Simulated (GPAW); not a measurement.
# Polarising 1T-HfO2 monolayer with a field along the normal

The dipole of the cell at several fields, atoms fixed. What does the strongest field give, and what length does the slope stand for?

Set-up. GPAW 26.7.0, plane waves (500 eV), PAW setups, PBE, 12×12 mesh, a dipole layer in the vacuum; geometry relaxed without an applied field with GPAW. The cell's area is 8.99 Å², and e/ε0 = 180.95 V Å.

What came out, but for one run:

```tsv
field (V/Å)	dipole (e Å)
−0.2	−0.0295
−0.1	−0.0147
−0.05	−0.0074
0.05	0.0074
0.1	0.0148
0.2	0.0295
0.3	?
```

To predict: What is the dipole at 0.3 V/Å?

**Working.** A line through the 6 points has the slope α = 0.148 e Å per V/Å and the intercept p₀ = 0.0000 e Å (r.m.s. residual 2.7e−05). At 0.3 V/Å it gives p = 0.0000 + 0.148 × 0.3 = 0.0443 e Å; the run gives 0.0443 e Å, so the response stays linear to 0.0 % of the induced part. Dividing by ε0 and the area: α/(ε0 A) = 0.148 × 180.95 / 8.99 = 2.97 Å, against 1.98 Å between the outer nuclei. For a gapped layer this length is t(1 − 1/ε), so it fixes ε only once a thickness t is chosen.

Caveats: This is the electronic response alone; ions that move would add to it in polar layers. No run was spin-polarised, so magnetic states weren't tested. Spin-orbit coupling is left out, which matters for the heavier atoms here.

Wall times in the study that this comes from, which may hold more runs than are used here (GPAW, PBE, HfO2, 3 atoms, k-mesh 12×12), all on 1 thread of Arm Neoverse V2, shared host:

| run | cutoff | runs | wall time |
| --- | --- | --- | --- |
| relaxation | 600 eV | 1 | 2.9 min |
| whole script | 500 eV | 8 | 27 s to 1.7 min each |

[Logs are printed without paths, hosts, clocks, repeated set-up lines and the standing remarks that a program may print on its own settings, such as how far it seeks lower states.]
